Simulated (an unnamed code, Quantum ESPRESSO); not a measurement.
# 2H-WOS, 1 layer in a field-effect set-up, part 3 of 8

How rigid are the bands of 2H-WOS, 1 layer under field-effect doping?

Quantum ESPRESSO 7.5; plane-wave DFT, PBE, GBRV ultrasoft pseudopotentials; geometry by the unnamed code with PAW datasets.

So far. Step 3 (Ground state: neutral sheet, no gate): The run needed 17 iterations to bring the estimated error under 1e-07 Ry.

## 6. Bands along a path: neutral sheet, no gate

The density is frozen and the levels are solved along a path.

Input file g0.bands.in:

```
&control
  prefix = 'g0.bands'
  outdir = './out'
  pseudo_dir = './pseudo'
  calculation = 'bands'
  tefield = .true.
  dipfield = .true.
/
&system
  ibrav = 0
  nat = 3
  ntyp = 3
  ecutwfc = 40
  ecutrho = 200
  occupations = 'smearing'
  smearing = 'fd'
  degauss = 0.004
  edir = 3
  emaxpos = 0.219794
  eopreg = 0.01
  eamp = 0.0
  nbnd = 19
/
&electrons
  conv_thr = 1e-07
  mixing_beta = 0.4
  electron_maxstep = 120
  mixing_mode = 'local-TF'
/
ATOMIC_SPECIES
  S   32.0600  s_pbe_v1.4.uspp.F.UPF
  W   183.8400  w_pbe_v1.2.uspp.F.UPF
  O   15.9990  o_pbe_v1.2.uspp.F.UPF
CELL_PARAMETERS angstrom
  3.00619762851714 -0.00000000000000 -0.00000000000000
  -1.50309881425857 2.60344351509238 -0.00000000000000
  -0.00000000000000 -0.00000000000000 25.02220385800000
ATOMIC_POSITIONS crystal
  S   0.333333333333 0.666666666667 0.444933858339
  W   -0.000000000000 -0.000000000000 0.510260099771
  O   0.333333333333 0.666666666667 0.556837826090
K_POINTS crystal_b
4
  0.0000000000 0.0000000000 0.0000000000 14
  0.5000000000 0.0000000000 0.0000000000 14
  0.3333333333 0.3333333333 0.0000000000 14
  0.0000000000 0.0000000000 0.0000000000 1
```

Launch:

```
> cp -r out/g0.save out/g0.bands.save
> cp out/g0.xml out/g0.bands.xml
> OMP_NUM_THREADS=1 mpirun -n 4 pw.x -nk 4 -in g0.bands.in > g0.bands.out
```

The log of the run:

```text
[banner, memory and clock lines left out]
Program PWSCF v.7.5 starts

          URL

     Presently no symmetry can be used with electric field

     Atomic positions and unit cell read from directory:
     ./out/g0.bands.save/

     G-vector sticks info

     bravais-lattice index     =            0
     lattice parameter (alat)  =       5.6809  a.u.
     unit-cell volume          =    1321.5629 (a.u.)^3
     number of atoms/cell      =            3
     number of atomic types    =            3
     number of electrons       =        26.00
     number of Kohn-Sham states=           19
     kinetic-energy cutoff     =      40.0000  Ry
     charge density cutoff     =     200.0000  Ry
     Exchange-correlation= SLA  PW   PBE  PBE
                           (   1   4   3   4   0   0   0)

     celldm(1)=   5.680890  celldm(2)=   0.000000  celldm(3)=   0.000000
     celldm(4)=   0.000000  celldm(5)=   0.000000  celldm(6)=   0.000000

     crystal axes: (cart. coord. in units of alat)
               a(1) = (   1.000000  -0.000000  -0.000000 )
               a(2) = (  -0.500000   0.866025  -0.000000 )
               a(3) = (  -0.000000  -0.000000   8.323539 )

     reciprocal axes: (cart. coord. in units 2 pi/alat)
               b(1) = (  1.000000  0.577350  0.000000 )
               b(2) = (  0.000000  1.154701  0.000000 )
               b(3) = (  0.000000  0.000000  0.120141 )

     PseudoPot. # 1 for S  read from file:
     ./pseudo/s_pbe_v1.4.uspp.F.UPF
     Pseudo is Ultrasoft + core correction, Zval =  6.0
     Generated by new atomic code, or converted to UPF format
     Using radial grid of  907 points,  6 beta functions with:
                l(1) =   0
                l(2) =   0
                l(3) =   1
                l(4) =   1
                l(5) =   2
                l(6) =   2
     Q(r) pseudized with  8 coefficients,  rinner =    1.300   1.300   1.300
                                                       1.300   1.300

     PseudoPot. # 2 for W  read from file:
     ./pseudo/w_pbe_v1.2.uspp.F.UPF
     Pseudo is Ultrasoft + core correction, Zval = 14.0
     Generated by new atomic code, or converted to UPF format
     Using radial grid of  923 points,  8 beta functions with:
                l(1) =   0
                l(2) =   0
                l(3) =   0
                l(4) =   1
                l(5) =   1
                l(6) =   2
                l(7) =   2
                l(8) =   3
     Q(r) pseudized with  6 coefficients,  rinner =    1.350   1.350   1.350
                                                       1.350   1.350   1.350
                                                       1.350

     PseudoPot. # 3 for O  read from file:
     ./pseudo/o_pbe_v1.2.uspp.F.UPF
     Pseudo is Ultrasoft + core correction, Zval =  6.0
     Generated by new atomic code, or converted to UPF format
     Using radial grid of  737 points,  5 beta functions with:
                l(1) =   0
                l(2) =   0
                l(3) =   1
                l(4) =   1
                l(5) =   2
     Q(r) pseudized with  8 coefficients,  rinner =    0.900   0.900   0.900
                                                       0.900   0.900

     atomic species   valence    mass     pseudopotential
     S                 6.00    32.06000     S ( 1.00)
     W                14.00   183.84000     W ( 1.00)
     O                 6.00    15.99900     O ( 1.00)

     No symmetry found

   Cartesian axes

     site n.     atom                  positions (alat units)
         1        S      tau(   1) = (  -0.0000000   0.5773503   3.7034244  )
         2        W      tau(   2) = (   0.0000000   0.0000000   4.2471700  )
         3        O      tau(   3) = (  -0.0000000   0.5773503   4.6348615  )

     number of k points=    43  Fermi-Dirac smearing, width (Ry)=  0.0040
                       cart. coord. in units 2pi/alat
        k(    1) = (   0.0000000   0.0000000   0.0000000), wk =   0.0465116
        k(    2) = (   0.0357143   0.0206197   0.0000000), wk =   0.0465116
        k(    3) = (   0.0714286   0.0412393   0.0000000), wk =   0.0465116
        k(    4) = (   0.1071429   0.0618590   0.0000000), wk =   0.0465116
        k(    5) = (   0.1428571   0.0824786   0.0000000), wk =   0.0465116
        k(    6) = (   0.1785714   0.1030983   0.0000000), wk =   0.0465116
        k(    7) = (   0.2142857   0.1237179   0.0000000), wk =   0.0465116
        k(    8) = (   0.2500000   0.1443376   0.0000000), wk =   0.0465116
        k(    9) = (   0.2857143   0.1649572   0.0000000), wk =   0.0465116
        k(   10) = (   0.3214286   0.1855769   0.0000000), wk =   0.0465116
        k(   11) = (   0.3571429   0.2061965   0.0000000), wk =   0.0465116
        k(   12) = (   0.3928571   0.2268162   0.0000000), wk =   0.0465116
        k(   13) = (   0.4285714   0.2474358   0.0000000), wk =   0.0465116
        k(   14) = (   0.4642857   0.2680555   0.0000000), wk =   0.0465116
        k(   15) = (   0.5000000   0.2886751   0.0000000), wk =   0.0465116
        k(   16) = (   0.4880952   0.3092948   0.0000000), wk =   0.0465116
        k(   17) = (   0.4761905   0.3299144   0.0000000), wk =   0.0465116
        k(   18) = (   0.4642857   0.3505341   0.0000000), wk =   0.0465116
        k(   19) = (   0.4523810   0.3711537   0.0000000), wk =   0.0465116
        k(   20) = (   0.4404762   0.3917734   0.0000000), wk =   0.0465116
        k(   21) = (   0.4285714   0.4123930   0.0000000), wk =   0.0465116
        k(   22) = (   0.4166667   0.4330127   0.0000000), wk =   0.0465116
        k(   23) = (   0.4047619   0.4536324   0.0000000), wk =   0.0465116
        k(   24) = (   0.3928571   0.4742520   0.0000000), wk =   0.0465116
        k(   25) = (   0.3809524   0.4948717   0.0000000), wk =   0.0465116
        k(   26) = (   0.3690476   0.5154913   0.0000000), wk =   0.0465116
        k(   27) = (   0.3571429   0.5361110   0.0000000), wk =   0.0465116
        k(   28) = (   0.3452381   0.5567306   0.0000000), wk =   0.0465116
        k(   29) = (   0.3333333   0.5773503   0.0000000), wk =   0.0465116
        k(   30) = (   0.3095238   0.5361110   0.0000000), wk =   0.0465116
        k(   31) = (   0.2857143   0.4948717   0.0000000), wk =   0.0465116
        k(   32) = (   0.2619048   0.4536324   0.0000000), wk =   0.0465116
        k(   33) = (   0.2380952   0.4123930   0.0000000), wk =   0.0465116
        k(   34) = (   0.2142857   0.3711537   0.0000000), wk =   0.0465116
        k(   35) = (   0.1904762   0.3299144   0.0000000), wk =   0.0465116
        k(   36) = (   0.1666667   0.2886751   0.0000000), wk =   0.0465116
        k(   37) = (   0.1428571   0.2474358   0.0000000), wk =   0.0465116
[...]
k = 0.3571 0.2062 0.0000 (  5650 PWs)   bands (ev):

   -76.9081 -41.3777 -41.1346 -40.9938 -20.9525 -15.7997  -9.1117  -7.8631
    -7.1945  -6.9945  -4.9975  -4.4725  -3.5477   0.1826   0.5968   1.4073
     2.4307   4.6501   5.0626

          k = 0.3929 0.2268 0.0000 (  5676 PWs)   bands (ev):

   -76.9051 -41.4241 -41.1253 -41.0046 -20.9183 -15.6132  -9.2703  -8.0217
    -7.1980  -7.0406  -5.0126  -4.4150  -3.5096   0.2985   0.7328   1.4945
     2.5197   4.7125   5.1271

          k = 0.4286 0.2474 0.0000 (  5666 PWs)   bands (ev):

   -76.9029 -41.4587 -41.1181 -41.0125 -20.8941 -15.4608  -9.4091  -8.1516
    -7.2041  -7.0792  -5.0165  -4.3694  -3.4319   0.4096   0.8612   1.5401
     2.5750   4.4335   5.5368

          k = 0.4643 0.2681 0.0000 (  5662 PWs)   bands (ev):

   -76.9015 -41.4802 -41.1135 -41.0175 -20.8797 -15.3601  -9.5056  -8.2304
    -7.2160  -7.1045  -5.0154  -4.3406  -3.3598   0.4940   0.9542   1.5541
     2.6031   4.2321   5.9139

          k = 0.5000 0.2887 0.0000 (  5668 PWs)   bands (ev):

   -76.9011 -41.4874 -41.1119 -41.0194 -20.8750 -15.3248  -9.5403  -8.2564
    -7.2219  -7.1133  -5.0144  -4.3309  -3.3310   0.5263   0.9881   1.5554
     2.6112   4.1601   6.1189

          k = 0.4881 0.3093 0.0000 (  5670 PWs)   bands (ev):

   -76.9010 -41.4864 -41.1118 -41.0215 -20.8740 -15.3212  -9.5309  -8.2615
    -7.2570  -7.0735  -5.0152  -4.3745  -3.3130   0.5194   0.9836   1.5698
     2.5840   4.2051   6.1418

          k = 0.4762 0.3299 0.0000 (  5664 PWs)   bands (ev):

   -76.9008 -41.4832 -41.1114 -41.0279 -20.8713 -15.3103  -9.5030  -8.2773
    -7.3124  -7.0035  -5.0180  -4.4947  -3.2684   0.4965   0.9759   1.6100
     2.5128   4.3263   6.2103

          k = 0.4643 0.3505 0.0000 (  5648 PWs)   bands (ev):

   -76.9006 -41.4780 -41.1105 -41.0384 -20.8668 -15.2926  -9.4574  -8.3045
    -7.3605  -6.9289  -5.0234  -4.6703  -3.2141   0.4529   0.9757   1.6699
     2.4191   4.4926   6.3231

          k = 0.4524 0.3712 0.0000 (  5656 PWs)   bands (ev):

   -76.9003 -41.4710 -41.1095 -41.0528 -20.8609 -15.2686  -9.3957  -8.3432
    -7.3949  -6.8544  -5.0367  -4.8784  -3.1627   0.3869   0.9890   1.7446
     2.3211   4.6703   6.4759

          k = 0.4405 0.3918 0.0000 (  5646 PWs)   bands (ev):

   -76.8998 -41.4620 -41.1081 -41.0706 -20.8538 -15.2391  -9.3203  -8.3913
    -7.4135  -6.7816  -5.1503  -5.0137  -3.1198   0.3021   1.0142   1.8321
     2.2307   4.8305   6.6581

          k = 0.4286 0.4124 0.0000 (  5662 PWs)   bands (ev):

   -76.8994 -41.4511 -41.1070 -41.0915 -20.8459 -15.2052  -9.2353  -8.4441
    -7.4173  -6.7113  -5.3958  -5.0344  -3.0865   0.2044   1.0444   1.9297
     2.1565   4.9524   6.8581

          k = 0.4167 0.4330 0.0000 (  5654 PWs)   bands (ev):

   -76.8989 -41.4386 -41.1151 -41.1048 -20.8376 -15.1681  -9.1474  -8.4928
    -7.4089  -6.6447  -5.6554  -5.0495  -3.0612   0.0992   1.0733   2.0194
     2.1200   5.0264   7.0723

          k = 0.4048 0.4536 0.0000 (  5652 PWs)   bands (ev):

   -76.8984 -41.4246 -41.1398 -41.1035 -20.8293 -15.1294  -9.0684  -8.5238
    -7.3921  -6.5861  -5.9101  -5.0671  -3.0411  -0.0088   1.0963   2.0240
     2.1966   5.0526   7.2921

          k = 0.3929 0.4743 0.0000 (  5646 PWs)   bands (ev):

   -76.8979 -41.4093 -41.1656 -41.1019 -20.8213 -15.0907  -9.0156  -8.5191
    -7.3709  -6.5515  -6.1356  -5.0885  -3.0228  -0.1153   1.1122   2.0032
     2.3209   5.0378   7.4831

          k = 0.3810 0.4949 0.0000 (  5640 PWs)   bands (ev):

   -76.8974 -41.3931 -41.1915 -41.1006 -20.8142 -15.0541  -8.9996  -8.4686
    -7.3494  -6.5986  -6.2668  -5.1137  -3.0036  -0.2160   1.1221   1.9911
     2.4481   4.9929   7.5718

          k = 0.3690 0.5155 0.0000 (  5630 PWs)   bands (ev):

   -76.8970 -41.3765 -41.2165 -41.0992 -20.8081 -15.0217  -9.0104  -8.3852
    -7.3323  -6.7473  -6.2747  -5.1414  -2.9829  -0.3056   1.1285   1.9874
     2.5650   4.9318   7.5687

          k = 0.3571 0.5361 0.0000 (  5628 PWs)   bands (ev):

   -76.8966 -41.3605 -41.2390 -41.0983 -20.8035 -14.9958  -9.0307  -8.2939
    -7.3265  -6.8997  -6.2439  -5.1682  -2.9622  -0.3777   1.1333   1.9886
     2.6596   4.8705   7.5448

          k = 0.3452 0.5567 0.0000 (  5620 PWs)   bands (ev):

   -76.8964 -41.3476 -41.2561 -41.0976 -20.8006 -14.9786  -9.0478  -8.2211
    -7.3372  -6.9975  -6.2159  -5.1886  -2.9455  -0.4254   1.1370   1.9912
     2.7210   4.8251   7.5269

          k = 0.3333 0.5774 0.0000 (  5628 PWs)   bands (ev):

   -76.8964 -41.3424 -41.2631 -41.0972 -20.7996 -14.9724  -9.0545  -8.1928
    -7.3483  -7.0267  -6.2050  -5.1966  -2.9388  -0.4424   1.1388   1.9925
     2.7420   4.8082   7.5207

          k = 0.3095 0.5361 0.0000 (  5602 PWs)   bands (ev):

   -76.8967 -41.3569 -41.2412 -41.0983 -20.8039 -15.0006  -9.0219  -8.2877
    -7.2915  -6.9419  -6.2505  -5.1617  -2.9733  -0.3736   1.1262   1.9832
     2.6709   4.8764   7.5398

          k = 0.2857 0.4949 0.0000 (  5592 PWs)   bands (ev):

   -76.8978 -41.3751 -41.2009 -41.1016 -20.8175 -15.0904  -8.9188  -8.4448
    -7.2321  -6.7165  -6.3546  -5.0743  -3.0729  -0.2041   1.0779   1.9341
     2.5319   5.0516   7.3995

          k = 0.2619 0.4536 0.0000 (  5618 PWs)   bands (ev):

   -76.8997 -41.3808 -41.1573 -41.1078 -20.8408 -15.2422  -8.7746  -8.5160
    -7.2591  -6.4927  -6.3705  -4.9745  -3.1984  -0.0406   1.0067   1.7942
     2.4453   5.2770   6.5780

          k = 0.2381 0.4124 0.0000 (  5628 PWs)   bands (ev):

   -76.9025 -41.3695 -41.1187 -41.1118 -20.8744 -15.4453  -8.7135  -8.3537
    -7.3792  -6.5174  -6.0687  -4.8889  -3.3006   0.0112   0.9483   1.5695
     2.4258   5.4199   5.9360

          k = 0.2143 0.3712 0.0000 (  5634 PWs)   bands (ev):

   -76.9061 -41.3411 -41.1286 -41.0714 -20.9188 -15.6825  -8.6739  -8.0395
    -7.5620  -6.5199  -5.7675  -4.8183  -3.3485  -0.0497   0.8847   1.3294
     2.3996   5.0136   5.8247

          k = 0.1905 0.3299 0.0000 (  5638 PWs)   bands (ev):

   -76.9104 -41.2967 -41.1420 -41.0327 -20.9740 -15.9341  -8.5923  -7.8223
    -7.6297  -6.4957  -5.5256  -4.7387  -3.3310  -0.1417   0.7753   1.1184
     2.3143   4.4581   5.5369

          k = 0.1667 0.2887 0.0000 (  5660 PWs)   bands (ev):

   -76.9151 -41.2399 -41.1565 -40.9979 -21.0395 -16.1823  -8.4876  -8.0151
    -7.2983  -6.4268  -5.3687  -4.6323  -3.2408  -0.1989   0.6441   0.9330
     2.1531   3.9553   5.0498

          k = 0.1429 0.2474 0.0000 (  5642 PWs)   bands (ev):

   -76.9200 -41.1831 -41.1622 -40.9670 -21.1135 -16.4130  -8.4796  -8.1040
    -7.0532  -6.2629  -5.2579  -4.5334  -3.0670  -0.1920   0.5300   0.7704
     1.9255   3.5128   4.5477

          k = 0.1190 0.2062 0.0000 (  5641 PWs)   bands (ev):

   -76.9248 -41.1900 -41.1002 -40.9409 -21.1925 -16.6162  -8.6652  -7.9731
    -6.9653  -5.9996  -5.1218  -4.4796  -2.8192  -0.1169   0.4255   0.6633
     1.6580   3.1247   4.0489

          k = 0.0952 0.1650 0.0000 (  5651 PWs)   bands (ev):

   -76.9293 -41.2036 -41.0323 -40.9196 -21.2711 -16.7856  -8.8904  -7.7722
    -6.9827  -5.7326  -4.9280  -4.4524  -2.5422   0.0169   0.3223   0.6325
     1.3874   2.7791   3.5562

          k = 0.0714 0.1237 0.0000 (  5653 PWs)   bands (ev):

   -76.9331 -41.2155 -40.9715 -40.9031 -21.3428 -16.9182  -9.0943  -7.5604
    -7.0438  -5.5478  -4.6963  -4.4053  -2.2926   0.1820   0.2571   0.6508
     1.1534   2.4524   3.1075

          k = 0.0476 0.0825 0.0000 (  5647 PWs)   bands (ev):

   -76.9360 -41.2247 -40.9234 -40.8913 -21.4005 -17.0129  -9.2541  -7.3673
    -7.1096  -5.4751  -4.4666  -4.3244  -2.1131   0.2579   0.3118   0.7117
     0.9886   2.1246   2.7750

          k = 0.0238 0.0412 0.0000 (  5637 PWs)   bands (ev):

   -76.9378 -41.2306 -40.8924 -40.8842 -21.4380 -17.0694  -9.3555  -7.2266
    -7.1570  -5.4742  -4.2889  -4.2497  -2.0158   0.3105   0.3483   0.8131
     0.8975   1.8473   2.5884

          k = 0.0000 0.0000 0.0000 (  5651 PWs)   bands (ev):

   -76.9384 -41.2326 -40.8820 -40.8820 -21.4511 -17.0883  -9.3902  -7.1741
    -7.1741  -5.4831  -4.2206  -4.2206  -1.9870   0.3460   0.3460   0.8664
     0.8664   1.7344   2.5293

     XML data file, pseudopotentials, collected wavefunctions

[key lines of the parts left out:]
Dipole field         -0.0013 Ry au,
```

Numbers from this step:

```
valence top, on the run's zero       : -1.987 eV
conduction bottom, on the run's zero : -0.4424 eV
```

Band numbers count within the set of bands kept for display. Electronic bands along the path, in eV, zero at the highest filled level of the SCF mesh; v1 is the highest filled band, c1 the lowest empty one:

| point | v4 | v3 | v2 | v1 | c1 | c2 | c3 | c4 |
| --- | --- | --- | --- | --- | --- | --- | --- | --- |
| Γ | -3.50 | -2.23 | -2.23 | 0.00 | 2.33 | 2.33 | 2.85 | 2.85 |
| halfway | -4.60 | -2.91 | -2.63 | -1.19 | 1.94 | 2.31 | 2.93 | 3.94 |
| M | -5.13 | -3.03 | -2.34 | -1.34 | 2.51 | 2.97 | 3.54 | 4.60 |
| halfway | -4.66 | -3.67 | -3.06 | -1.08 | 2.09 | 3.06 | 4.01 | 4.11 |
| K | -5.04 | -4.22 | -3.21 | -0.95 | 1.54 | 3.12 | 3.98 | 4.73 |
| halfway | -4.44 | -3.38 | -2.65 | -1.25 | 1.79 | 2.63 | 2.92 | 4.14 |
| Γ | -3.50 | -2.23 | -2.23 | 0.00 | 2.33 | 2.33 | 2.85 | 2.85 |

Along this path the valence top lies at Γ and the conduction bottom at K.

[end of part 3 of 8]

[Logs are printed without paths, hosts, clocks, repeated set-up lines and the standing remarks that a program may print on its own settings, such as how far it seeks lower states.]

[Hosts, paths, dates, database ids (printed as entryN), source tags and the programs' standing remarks are cut or masked in the printed files.]

[Maps of the electrostatic potential energy from the unnamed code leave out the sawtooth potential of an applied field or a dipole correction, so their vacuum need not be flat; planar profiles and work functions include it.]
